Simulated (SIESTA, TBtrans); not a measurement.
# Green-function transport: 17 atomic layers of InP(001), P-terminated, between Ag(100) leads (relaxed at zero bias, lead layers held), part 2 of 3

A study of how the conductance of 17 atomic layers of InP(001), P-terminated, between Ag(100) leads (relaxed at zero bias, lead layers held) changes with the level of theory. The current runs along the third cell vector; the first and last atoms are layers of the leads.

SIESTA 5.4.2 and TBtrans 5.4.2; PBE, numerical atomic orbitals (DZP), PseudoDojo norm-conserving files converted to PSML; other levels are named step by step (the session's first sound run).

So far. Step 2 (Relaxation with the leads held): The path lists 4 of the run's 5 geometries; the energy of the last one is missing from the table. From the first geometry to the last the energy changes by -0.177 eV. Step 3 (The electrode): SIESTA lists orbital radii in bohr. The longest on the lead's atoms, 6.90 bohr, is 3.65 Å, so two such orbitals overlap up to 7.30 Å; the nearest atoms of layers two apart are 10.58 Å apart.

### Step 4. Self-consistent junction, 0 V, case PBE, DZP, periodic

This step: PBE, numerical atomic orbitals (DZP), PseudoDojo norm-conserving files converted to PSML; periodic run of the junction (SIESTA 5.4.2).

System of this step: 17 atomic layers of InP(001), P-terminated, between Ag(100) leads as built, then relaxed. The cell holds 43 atoms: 26 Ag, 9 P and 8 In. Cell: a = 4.150 Å, b = 4.150 Å, c = 52.201 Å, α = 90.0°, β = 90.0°, γ = 90.0°. Regions: left electrode layer, 8 atoms (8 Ag); scattering region, 27 atoms (10 Ag, 9 P and 8 In); right electrode layer, 8 atoms (8 Ag). The structure's axis is c.

The junction runs as a periodic cell, and its Hamiltonian is saved for the transmission.

Input file DEV.fdf:

```
SystemLabel DEV
NumberOfAtoms 43
NumberOfSpecies 3
%block ChemicalSpeciesLabel
  1 47 Ag
  2 15 P
  3 49 In
%endblock ChemicalSpeciesLabel
LatticeConstant 1.0 Ang
%block LatticeVectors
  4.150000 0.000000 0.000000
  0.000000 4.150000 0.000000
  0.000000 0.000000 52.200938
%endblock LatticeVectors
AtomicCoordinatesFormat Ang
%block AtomicCoordinatesAndAtomicSpecies
  0.000000 0.000000 1.037500 1
  2.075000 2.075000 1.037500 1
  2.075000 0.000000 3.112500 1
  0.000000 2.075000 3.112500 1
  0.000000 0.000000 5.187500 1
  2.075000 2.075000 5.187500 1
  2.075000 0.000000 7.262500 1
  0.000000 2.075000 7.262500 1
  -0.000000 -0.000000 9.304532 1
  2.075000 2.075000 9.295205 1
  2.075000 -0.000000 11.276858 1
  -0.000000 2.075000 11.525541 1
  0.000000 0.000000 12.972891 2
  2.075000 -0.000000 14.534527 3
  2.075000 2.075000 16.023525 2
  -0.000000 2.075000 17.520694 3
  0.000000 0.000000 19.020935 2
  2.075000 0.000000 20.533911 3
  2.075000 2.075000 22.042323 2
  -0.000000 2.075000 23.553472 3
  0.000000 0.000000 25.063147 2
  2.075000 0.000000 26.572736 3
  2.075000 2.075000 28.083825 2
  -0.000000 2.075000 29.592119 3
  0.000000 0.000000 31.105155 2
  2.075000 -0.000000 32.605417 3
  2.075000 2.075000 34.102511 2
  -0.000000 2.075000 35.590891 3
  0.000000 0.000000 37.152140 2
  2.075000 -0.000000 38.600061 1
  0.000000 2.075000 38.849031 1
  0.000000 0.000000 40.824321 1
  2.075000 2.075000 40.832448 1
  2.075000 0.000000 42.878259 1
  0.000000 2.075000 42.880776 1
  0.000000 0.000000 44.938438 1
  2.075000 2.075000 44.938438 1
  2.075000 0.000000 47.013438 1
  0.000000 2.075000 47.013438 1
  0.000000 0.000000 49.088438 1
  2.075000 2.075000 49.088438 1
  2.075000 0.000000 51.163438 1
  0.000000 2.075000 51.163438 1
%endblock AtomicCoordinatesAndAtomicSpecies
XC.Functional GGA
XC.Authors PBE
PAO.BasisSize DZP
PAO.EnergyShift 0.01 Ry
PAO.SplitNorm 0.15
Mesh.Cutoff 300 Ry
ElectronicTemperature 300 K
Spin non-polarized
MaxSCFIterations 200
SCF.MustConverge true
SCF.DM.Tolerance 0.0001
SCF.H.Tolerance 0.001 eV
SCF.Mixer.Method Pulay
SCF.Mixer.Weight 0.05
SCF.Mixer.History 10
WriteMullikenPop 1
%block kgrid.MonkhorstPack
  6 0 0 0.0
  0 6 0 0.0
  0 0 2 0.0
%endblock kgrid.MonkhorstPack
%block TS.Elecs
  Left
  Right
%endblock TS.Elecs
%block TS.Elec.Left
  HS ELEC.TSHS
  DM-init bulk
  chemical-potential Left
  semi-inf-direction -A3
  electrode-position 1
  bulk true
  Eta 0.0001 eV
  Out-of-core true
  tbt.Out-of-core false
%endblock TS.Elec.Left
%block TS.Elec.Right
  HS ELEC.TSHS
  DM-init bulk
  chemical-potential Right
  semi-inf-direction +A3
  electrode-position end -1
  bulk true
  Eta 0.0001 eV
  Out-of-core true
  tbt.Out-of-core false
%endblock TS.Elec.Right
%block TS.ChemPots
  Left
  Right
%endblock TS.ChemPots
%block TS.ChemPot.Left
  mu V/2
  contour.eq
    begin
      C-Left
      T-Left
    end
%endblock TS.ChemPot.Left
%block TS.Contour.C-Left
  part circle
  from -110.0 eV + V/2 to -10 kT + V/2
  points 40
  method g-legendre
%endblock TS.Contour.C-Left
%block TS.Contour.T-Left
  part tail
  from prev to inf
  points 10
  method g-fermi
%endblock TS.Contour.T-Left
%block TS.ChemPot.Right
  mu -V/2
  contour.eq
    begin
      C-Right
      T-Right
    end
%endblock TS.ChemPot.Right
%block TS.Contour.C-Right
  part circle
  from -110.0 eV - V/2 to -10 kT - V/2
  points 40
  method g-legendre
%endblock TS.Contour.C-Right
%block TS.Contour.T-Right
  part tail
  from prev to inf
  points 10
  method g-fermi
%endblock TS.Contour.T-Right
TS.Elecs.Neglect.Principal true
TS.Contours.Eq.Pole 2.5 eV
%block TS.Contours.nEq
  neq
%endblock TS.Contours.nEq
%block TS.Contour.nEq.neq
  part line
  from -|V|/2 - 5 kT to |V|/2 + 5 kT
  delta 0.02 eV
  method mid-rule
%endblock TS.Contour.nEq.neq
Diag.ParallelOverK true
SaveElectrostaticPotential true
DM.UseSaveDM true
SolutionMethod diagon
TS.HS.Save true
```

The run is started by

```
> OMP_NUM_THREADS=1 mpirun -n 4 siesta DEV.fdf > periodic.scf0.out
```

Output:

```text
[set-up: chosen lines alone; mixer, timer, moment and ruler lines and repeats of a warning are left out throughout]
                           *  WELCOME TO SIESTA  *
reinit: Reading from file DEV.fdf
reinit: System Label: DEV
Semicore shell(s) with  8 electrons included in the valence for Ag
Semicore shell(s) with 10 electrons included in the valence for In
# WARNING: This information might be incomplete!
siesta: System type = bulk
initatomlists: Number of atoms, orbitals, and projectors:     43   755   774
redata: Spin configuration                          = none
redata: Mesh Cutoff                                 =   300.0000 Ry
redata: Max. number of SCF Iter                     =      200
Total number of electrons:   643.000000
siesta: k-grid: Number of k-points = 46
Attempting to read DM from file... Failed...
InitMesh: MESH = 48 x 48 x 576 = 1327104
InitMesh: Mesh cutoff (required, used) =   300.000   336.504 Ry
[...]
iscf     Eharris(eV)        E_KS(eV)     FreeEng(eV)     dDmax    Ef(eV) dHmax(eV)
   scf:    1  -115164.534081  -122267.191577  -122267.258456  1.289360 -1.395790425.816934
   scf:    2   905732.330987   197221.493775   197221.466690 33.934896 -2.055336**********
   scf:    3  -122467.395377  -125668.784587  -125668.808659 34.137741 -2.070594 66.849918
   scf:    4  -125717.840831  -125724.465515  -125724.492931  0.112178 -2.053569 21.037378
   scf:    5  -125756.188867  -125744.482585  -125744.508326  0.130932 -2.166124 21.643266
   scf:    6  -125747.395991  -125748.975895  -125748.999454  0.053628 -2.211120 25.808333
   scf:    7  -125805.316134  -125780.905097  -125780.929345  0.232095 -2.402139 10.330116
   scf:    8  -125809.856510  -125799.781128  -125799.794907  0.307410 -2.637837  5.048600
   scf:    9  -125799.662647  -125800.249492  -125800.267065  0.044384 -2.715278  7.862832
   scf:   10  -125799.946472  -125800.249592  -125800.266395  0.033396 -2.798671  8.601288
   scf:   11  -125801.254431  -125800.789686  -125800.807222  0.004979 -2.807606  6.781721
   scf:   12  -125801.800492  -125801.530703  -125801.547495  0.010645 -2.854019  2.429697
   scf:   13  -125801.256686  -125801.459483  -125801.476515  0.016492 -2.902857  3.139618
   scf:   14  -125801.384387  -125801.607013  -125801.621999  0.011600 -2.940844  1.394648
   scf:   15  -125801.638651  -125801.647043  -125801.663296  0.005717 -2.935268  0.265142
   scf:   16  -125801.645648  -125801.648619  -125801.664658  0.003112 -2.940258  0.350827
   scf:   17  -125801.654418  -125801.651888  -125801.667974  0.005132 -2.949561  0.209132
   scf:   18  -125801.650639  -125801.652303  -125801.668570  0.000698 -2.949480  0.141150
   scf:   19  -125801.644054  -125801.650880  -125801.666862  0.006318 -2.958515  0.394696
   scf:   20  -125801.649679  -125801.653119  -125801.669409  0.001462 -2.957483  0.162579
   scf:   21  -125801.653807  -125801.653686  -125801.669900  0.000607 -2.959225  0.009089
   scf:   22  -125801.653715  -125801.653703  -125801.669921  0.000515 -2.960383  0.007637
   scf:   23  -125801.653722  -125801.653714  -125801.669936  0.000817 -2.961437  0.011075
   scf:   24  -125801.653721  -125801.653718  -125801.669942  0.000298 -2.961623  0.007257
   scf:   25  -125801.653723  -125801.653721  -125801.669946  0.000152 -2.961721  0.006573
   scf:   26  -125801.653730  -125801.653725  -125801.669952  0.000398 -2.961980  0.003338
   scf:   27  -125801.653726  -125801.653726  -125801.669957  0.000547 -2.962432  0.001705
   scf:   28  -125801.653725  -125801.653726  -125801.669957  0.000108 -2.962534  0.001322
   scf:   29  -125801.653726  -125801.653726  -125801.669957  0.000044 -2.962554  0.000749
SCF Convergence by DM+H criterion
max |DM_out - DM_in|         :     0.0000439366
max |H_out - H_in|      (eV) :     0.0007487984
SCF cycle converged after 29 iterations
[...]
siesta: E_KS(eV) =          -125801.6537
[...]
Max    0.136293    constrained
[...]
siesta: Final energy (eV):
siesta:  Band Struct. =  -18074.081053
siesta:       Kinetic =   47179.208376
siesta:       Hartree =  627563.513486
siesta:         Edftu =       0.000000
siesta:       Eso     =       0.000000
siesta:    Ext. field =       0.000000
siesta:         Exch. =  -20028.864588
siesta:         Corr. =   -1211.763578
siesta:     Bulk bias =       0.000000
siesta:   Exch.-corr. =  -21240.628166
siesta:  Ion-electron =-1303609.323268
siesta:       Ion-ion =  524305.575847
siesta:       Ekinion =       0.000000
siesta: D3 dispersion =       0.000000
siesta:         Total = -125801.653726
siesta:         Fermi =      -2.962554
[...]
WARNING: BASIS_ENTHALPY and BASIS_HARRIS_ENTHALPY files are deprecated. They will be removed in future releases.
[...]
Job completed
Job completed
```

The job ended after 11 min (4 MPI ranks of Arm Neoverse V2, shared host; peak memory 1.8 GiB).

Numbers from this step:

* free energy: -125801.6700 eV
* Fermi energy: -2.963 eV
* orbitals: 755
* lead step: -1.69e-4 eV

This run is periodic; the leads' self-energies come in only at the next step. Counted from each run's Fermi level, the end layer's on-site energies lie 1.7e-4 eV from those of the bulk electrode, a small step on average.

### Step 5. T(E) at 0 V, case PBE, DZP, periodic

This step: PBE, numerical atomic orbitals (DZP), PseudoDojo norm-conserving files converted to PSML; Hamiltonian of the periodic cell between leads' self-energies (TBtrans 5.4.2).

T(E) comes from the Green function of the saved Hamiltonian with both leads attached, energy by energy.

Input file TBT.fdf:

```
TS.Voltage 0 eV
TBT.HS DEV.TSHS
%block TBT.k
  12 0 0 0.0
  0 12 0 0.0
  0 0 1 0.0
%endblock TBT.k
%block TBT.Contour.line
  from -1.02 eV to 1.02 eV
  delta 0.04 eV
  method mid-rule
%endblock TBT.Contour.line
TBT.T.Bulk true
TBT.DOS.Gf true
TBT.T.Eig 0
TBT.Elecs.Eta 0.0001 eV
%include DEV.fdf
```

The run is started by

```
> OMP_NUM_THREADS=1 mpirun -n 4 tbtrans TBT.fdf > periodic.tbt0.out
```

Output:

```text
[set-up: chosen lines alone; mixer, timer, moment and ruler lines and repeats of a warning are left out throughout]
                           *  WELCOME TO TBtrans  *
reinit: Reading from file TBT.fdf
reinit: System Label: DEV
tbt: Number of transport k-points = 74
tbt: Electronic temperature (reference)             =  300.0000 K
tbt: No applied bias
tbt:           >> Electrodes <<
tbt: >> Left
tbt:   Chemical shift                               =    0.000000 eV
tbt:   Electronic temperature                       =  300.000000 K
tbt:   Electrode self-energy imaginary Eta          =  0.1000E-03 eV
tbt: >> Right
tbt:   Chemical shift                               =    0.000000 eV
tbt:   Electronic temperature                       =  300.000000 K
tbt:   Electrode self-energy imaginary Eta          =  0.1000E-03 eV
ts:              >> TBtrans contour <<
 Left principal cell is perfect!
 Right principal cell is perfect!
Region (27): [A]-device
  [ 9 -- 35 ]
  [ 1 -- 8 ]
  [ 9 -- 14 ]
  [ 36 -- 43 ]
  [ 29 -- 35 ]
Region (5): [TRI] device region
tbt: [memory] sum of electrode and sparse: 15.683 MB
tbt: Estimated file size of DEV.TBT.nc: 10.923 MB
[...]
Currents (ensure entire Fermi function window):
Left -> Right, V [V] / I [A]:  0.00000     V /  0.00000     A
Left -> Right, V [V] / P [W]:  0.00000     V /  0.00000     W
```

The job ended after 5.7 min (4 MPI ranks; peak memory 0.25 GiB).

This step gave:

```yaml
transmission_at_the_fermi_level: 0.002159
open_channels_of_the_lead: 1.840
conductance: 0.002205 G₀
conductance_per_area: 9.92e11 S/m²
```

One spin. The transmission by energy, zero at the Fermi level:

```csv
energy (eV),transmission
-1.000,0.0882
-0.960,0.0682
-0.880,0.0436
-0.840,0.0393
-0.800,0.0295
-0.720,0.0126
-0.680,0.00995
-0.640,0.00888
-0.560,0.00736
-0.520,0.00685
-0.440,0.00717
-0.400,0.00675
-0.360,0.0136
-0.280,0.00437
-0.240,0.00384
-0.200,0.00326
-0.120,0.00267
-0.080,0.00271
-0.040,0.00230
0.000,0.00216
0.040,0.00205
0.080,0.00202
0.120,0.00195
0.200,0.00199
0.240,0.00204
0.280,0.00213
0.360,0.00243
0.400,0.00266
0.440,0.00297
0.520,0.00389
0.560,0.00456
0.640,0.00650
0.680,0.00783
0.720,0.00941
0.800,0.0137
0.840,0.0173
0.880,0.0238
0.960,0.0464
1.000,0.0491
```

At the mean Fermi level; k in fractions of b1, b2. Transmission by k, the first 40 of 74 rows:

| k1 | k2 | weight | t |
| --- | --- | --- | --- |
| -0.4167 | 0 | 0.01389 | 0.001927 |
| -0.3333 | 0 | 0.01389 | 0.001309 |
| -0.25 | 0 | 0.01389 | 0.001376 |
| -0.1667 | 0 | 0.01389 | 1.09e-4 |
| -0.08333 | 0 | 0.01389 | 9.64e-5 |
| 0 | 0 | 0.006944 | 0.2728 |
| 0.5 | 0 | 0.006944 | 0.001857 |
| -0.4167 | 0.08333 | 0.01389 | 1.46e-4 |
| -0.3333 | 0.08333 | 0.01389 | 9.94e-5 |
| -0.25 | 0.08333 | 0.01389 | 3.45e-4 |
| -0.1667 | 0.08333 | 0.01389 | 1.32e-4 |
| -0.08333 | 0.08333 | 0.01389 | 0.002115 |
| 0 | 0.08333 | 0.01389 | 1.03e-4 |
| 0.08333 | 0.08333 | 0.01389 | 0.002115 |
| 0.1667 | 0.08333 | 0.01389 | 1.32e-4 |
| 0.25 | 0.08333 | 0.01389 | 3.45e-4 |
| 0.3333 | 0.08333 | 0.01389 | 9.94e-5 |
| 0.4167 | 0.08333 | 0.01389 | 1.46e-4 |
| 0.5 | 0.08333 | 0.01389 | 1.34e-4 |
| -0.4167 | 0.1667 | 0.01389 | 4.38e-7 |
| -0.3333 | 0.1667 | 0.01389 | 2.20e-6 |
| -0.25 | 0.1667 | 0.01389 | 5.50e-6 |
| -0.1667 | 0.1667 | 0.01389 | 3.31e-5 |
| -0.08333 | 0.1667 | 0.01389 | 1.31e-4 |
| 0 | 0.1667 | 0.01389 | 1.11e-4 |
| 0.08333 | 0.1667 | 0.01389 | 1.31e-4 |
| 0.1667 | 0.1667 | 0.01389 | 3.31e-5 |
| 0.25 | 0.1667 | 0.01389 | 5.50e-6 |
| 0.3333 | 0.1667 | 0.01389 | 2.20e-6 |
| 0.4167 | 0.1667 | 0.01389 | 4.38e-7 |
| 0.5 | 0.1667 | 0.01389 | 5.90e-8 |
| -0.4167 | 0.25 | 0.01389 | 2.13e-7 |
| -0.3333 | 0.25 | 0.01389 | 2.38e-7 |
| -0.25 | 0.25 | 0.01389 | 4.87e-7 |
| -0.1667 | 0.25 | 0.01389 | 5.48e-6 |
| -0.08333 | 0.25 | 0.01389 | 3.36e-4 |
| 0 | 0.25 | 0.01389 | 0.001348 |
| 0.08333 | 0.25 | 0.01389 | 3.36e-4 |
| 0.1667 | 0.25 | 0.01389 | 5.48e-6 |
| 0.25 | 0.25 | 0.01389 | 4.87e-7 |

Mulliken DOS an atom, one spin over height of the atomic layer and energy from the Fermi level.

log10 of the mean of each cell in states/eV. Values, 12 rows by 16 columns:
```
-0.9 -1.0 -1.1 -1.4 -1.6 -1.7 -1.7 -1.8 -1.7 -1.7 -1.6 -1.4 -1.1 -1.1 -1.0 -0.9
-0.9 -1.1 -1.2 -1.5 -1.7 -2.0 -2.1 -2.2 -2.1 -2.0 -1.8 -1.5 -1.2 -1.1 -1.0 -0.9
-0.9 -1.1 -1.2 -1.5 -1.9 -2.2 -2.4 -2.5 -2.4 -2.2 -2.0 -1.6 -1.3 -1.1 -1.0 -0.9
-0.9 -1.0 -1.2 -1.5 -1.9 -2.3 -2.5 -2.6 -2.6 -2.4 -2.0 -1.6 -1.3 -1.1 -0.9 -0.9
-0.9 -0.9 -1.1 -1.6 -1.9 -2.3 -2.6 -2.7 -2.7 -2.4 -2.0 -1.7 -1.3 -0.9 -0.9 -0.9
-0.9 -0.8 -1.1 -1.5 -2.0 -2.4 -2.6 -2.7 -2.7 -2.5 -2.0 -1.6 -1.3 -0.8 -0.9 -0.9
-0.9 -0.6 -0.9 -1.3 -1.8 -2.3 -2.5 -2.6 -2.6 -2.3 -1.9 -1.5 -1.1 -0.6 -0.8 -0.9
-0.9 -0.8 -1.1 -1.4 -1.8 -2.2 -2.3 -2.4 -2.4 -2.2 -1.8 -1.5 -1.3 -0.8 -0.9 -0.9
-0.9 -0.6 -1.0 -1.3 -1.7 -2.1 -2.1 -2.2 -2.3 -2.1 -1.7 -1.5 -1.2 -0.6 -0.8 -0.8
-0.9 -0.7 -1.0 -1.3 -1.6 -2.0 -2.1 -2.1 -2.2 -2.0 -1.6 -1.4 -1.2 -0.7 -0.9 -1.0
-1.0 -0.8 -1.1 -1.2 -1.4 -1.6 -1.6 -1.5 -1.7 -1.6 -1.4 -1.3 -1.2 -0.8 -0.9 -1.0
-0.9 -0.6 -0.7 -0.7 -0.3 -0.2  0.0  0.2  0.0  0.0 -0.2 -0.6 -0.8 -0.5 -0.9 -1.0
```
Columns: height of the atomic layer (Å) from 9.30 to 42.9 (not evenly spaced); rows upwards: energy from the Fermi level (eV) from -1 to 1.

One spin. Open channels of the lead against energy, zero at the Fermi level:

energy (eV), open channels of the lead and a bar from the least value:
```
   -1.000       1.53 
   -0.920       1.56 ##
   -0.880       1.56 ##
   -0.800       1.67 #########
   -0.720       1.67 #########
   -0.640       1.67 #########
   -0.600       1.67 #########
   -0.520       1.70 ###########
   -0.440       1.76 ###############
   -0.360       1.81 ###################
   -0.320       1.81 ###################
   -0.240       1.78 #################
   -0.160       1.84 #####################
   -0.120       1.84 #####################
   -0.040       1.84 #####################
    0.000       1.84 #####################
    0.040       1.84 #####################
    0.120       1.78 #################
    0.160       1.78 #################
    0.240       1.87 #######################
    0.320       1.92 ##########################
    0.360       1.98 ##############################
    0.440       1.87 #######################
    0.520       1.92 ##########################
    0.600       1.92 ##########################
    0.640       1.92 ##########################
    0.720       1.92 ##########################
    0.800       1.98 ##############################
    0.880       1.98 ##############################
    0.920       1.92 ##########################
    1.000       1.92 ##########################
```

One spin; device region. Table of density of states, device by energy, zero at the Fermi level; read off at these points:

| energy (eV) | density of states, device (states/eV) |
| --- | --- |
| -1.000 | 3.07 |
| -0.960 | 40.6 |
| -0.880 | 2.39 |
| -0.840 | 2.31 |
| -0.800 | 2.12 |
| -0.720 | 2.10 |
| -0.680 | 2.02 |
| -0.640 | 2.14 |
| -0.560 | 1.94 |
| -0.520 | 2.21 |
| -0.440 | 2.20 |
| -0.400 | 2.65 |
| -0.360 | 2.76 |
| -0.280 | 1.77 |
| -0.240 | 2.08 |
| -0.200 | 1.70 |
| -0.120 | 1.66 |
| -0.080 | 4.95 |
| -0.040 | 1.62 |
| 0.000 | 1.60 |
| 0.040 | 1.75 |
| 0.080 | 2.12 |
| 0.120 | 1.58 |
| 0.200 | 2.08 |
| 0.240 | 1.64 |
| 0.280 | 1.74 |
| 0.360 | 1.82 |
| 0.400 | 1.85 |
| 0.440 | 1.47 |
| 0.520 | 1.59 |
| 0.560 | 1.60 |
| 0.640 | 1.62 |
| 0.680 | 1.62 |
| 0.720 | 1.63 |
| 0.800 | 1.65 |
| 0.840 | 1.68 |
| 0.880 | 1.70 |
| 0.960 | 1.84 |
| 1.000 | 1.86 |

The conductance is 0.00221 G0. A single transverse k-point gives 88 % of T at the Fermi level, so the value hangs on the mesh. By hand: With G0 = 2e²/h = 77.48 µS, G = 0.00221 × 77.48 µS = 0.171 µS, a resistance of 5.85 MΩ a cell. Per area that is a resistance of 1.01 Ω µm². The largest transmission lies at normal incidence, 0.27.

### Step 6. The junction at zero bias, case basis SZP

This step: PBE, numerical atomic orbitals (SZP), PseudoDojo norm-conserving files converted to PSML; periodic run of the junction (SIESTA 5.4.2).

Changed here: basis SZP. A smaller basis is cheaper as a rule and a larger one more complete; the conductance shows what that is worth. The electrode was run again at this level first.

Changes to DEV.fdf since step 4:

```diff
@@ -62,3 +62,3 @@
 XC.Authors PBE
-PAO.BasisSize DZP
+PAO.BasisSize SZP
 PAO.EnergyShift 0.01 Ry
```

The run is started by

```
> OMP_NUM_THREADS=1 mpirun -n 4 siesta DEV.fdf > szp.scf0.out
```

Output:

```text
[...]
initatomlists: Number of atoms, orbitals, and projectors:     43   531   774
siesta: k-grid: Number of k-points = 46
Attempting to read DM from file... Failed...
InitMesh: MESH = 48 x 48 x 576 = 1327104
[...]
iscf     Eharris(eV)        E_KS(eV)     FreeEng(eV)     dDmax    Ef(eV) dHmax(eV)
[...]
scf:   26  -125792.037376  -125792.037375  -125792.053715  0.000027 -3.026683  0.001812
   scf:   27  -125792.037380  -125792.037378  -125792.053716  0.000094 -3.026824  0.001345
   scf:   28  -125792.037378  -125792.037378  -125792.053717  0.000027 -3.026890  0.001135
   scf:   29  -125792.037377  -125792.037377  -125792.053717  0.000033 -3.027005  0.000900
[...]
SCF Convergence by DM+H criterion
max |DM_out - DM_in|         :     0.0000330125
max |H_out - H_in|      (eV) :     0.0008996321
SCF cycle converged after 29 iterations
siesta:         Total = -125792.037377
siesta:         Fermi =      -3.027005
Job completed
```

Run time: 4.1 min. Hardware: 4 MPI ranks; peak memory 1.5 GiB.

This step gave:

| Property | Result |
| --- | --- |
| free energy | -125792.0537 eV |
| Fermi energy | -3.027 eV |
| orbitals | 531 |
| lead step | 0.006502 eV |

Counted from each run's Fermi level, the end layer's on-site energies lie 0.0065 eV from those of the bulk electrode, a small step on average. The largest force on an atom between the electrode layers is 0.39 eV/Å.

[end of part 2 of 3]

[Logs are printed without paths, hosts, clocks, repeated set-up lines and the standing remarks that a program may print on its own settings, such as how far it seeks lower states.]

[Hosts, paths, dates, database ids (printed as entryN), source tags and the programs' standing remarks are cut or masked in the printed files.]

[The hand estimate by Mott's formula is printed only where it lies within 25 % of the full integral.]
